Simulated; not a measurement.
## NiO2 monolayer: which magnetic order is lowest: cost of one run

r²SCAN with U = 2.4 eV on Ni d; plane-wave spin-polarised DFT, collinear, PAW, self-consistent single point; PAW set soft_1. The cell holds 6 atoms.

This order needs a doubled cell of 6 atoms.

input.yaml

```yaml
crystal:
  lattice:
    - [2.81463536, -2.1e-07, 0.0]
    - [-2.81356472, 4.87447358, 0.0]
    - [0.0, 0.0, 17.090691]
  atoms:
    - { symbol: Ni, position: [0.0, 0.0, 0.5], spin: 2.0 }
    - { symbol: Ni, position: [0.0, 0.5, 0.5], spin: -2.0 }
    - { symbol: O, position: [0.6665308, 0.1666327, 0.5542207] }
    - { symbol: O, position: [0.6665308, 0.6666327, 0.5542207] }
    - { symbol: O, position: [0.3334692, 0.3333673, 0.4457793] }
    - { symbol: O, position: [0.3334692, 0.8333673, 0.4457793] }
magnetization:
  spin_polarized: true
kpoints:
  mp_grid: { grid: [12, 6, 1] }
hamiltonian:
  xc: r2scan
  hubbard:
    sites: [{ species: Ni, l: d, u_eff: 2.4 }]
    projectors: ortho-atomic
  pseudopotentials: { kind: paw, paw: { folder: soft_1 } }
scf:
  occupations: { method: fermi_dirac, width: 0.1 }
checkpoint:
  write: ground.run
  compress: false
  write_wavefunctions: false
  write_every: 100000
```

Command:

```sh
> dft run input.yaml --threads 4 --pin off --max-ram 8192MiB --backend cpu --events-out ev --progress --plain --runs-dir out
```

The cutoff in use is 500 eV. For reference, a run of the same kind (6 atoms, 25 k-points, 39 bands, 5,961 plane waves and two spins; 49 SCF cycles) took 6.1 min and 1.6 GiB on the same hardware.

**Question.** How long does this run take on 4 threads of Arm Neoverse N1, shared host, and how much memory does it need?

A cutoff of 500 eV is a sphere of radius 11.5 Å⁻¹, so a cell of 234 Å³ holds about V·G³/6π² = 5,952 plane waves. Symmetry cuts the 12×6×1 mesh from 72 to 38 points. The run has 38 k-points, 39 bands, 5,967 plane waves and two spins. Taking the work of a cycle as k-points × spins × bands × plane waves, that is 1.5 times the reference, or 9.3 min at the reference's 49 cycles. The run needed 46 SCF cycles, which makes it about 8.7 min. One copy of the wavefunctions takes 0.26 GiB at 16 bytes a coefficient, against 0.17 GiB in the reference; grids, projectors and work arrays come on top. Measured: about 7.1 min, with a peak of 1.8 GiB. The estimate holds within 25 %.

[Logs and program files are shortened in this print: banners, set-up blocks, solver, clock and traceback lines can be left out without a mark of their own.]

[Logs are printed without paths, hosts, clocks, repeated set-up lines and the standing remarks that a program may print on its own settings, such as how far it seeks lower states.]

[Hosts, paths, dates, database ids (printed as entryN), source tags and the programs' standing remarks are cut or masked in the printed files.]

[Where a cell is said to come from a database of computed structures, the database is the Materials Project.]
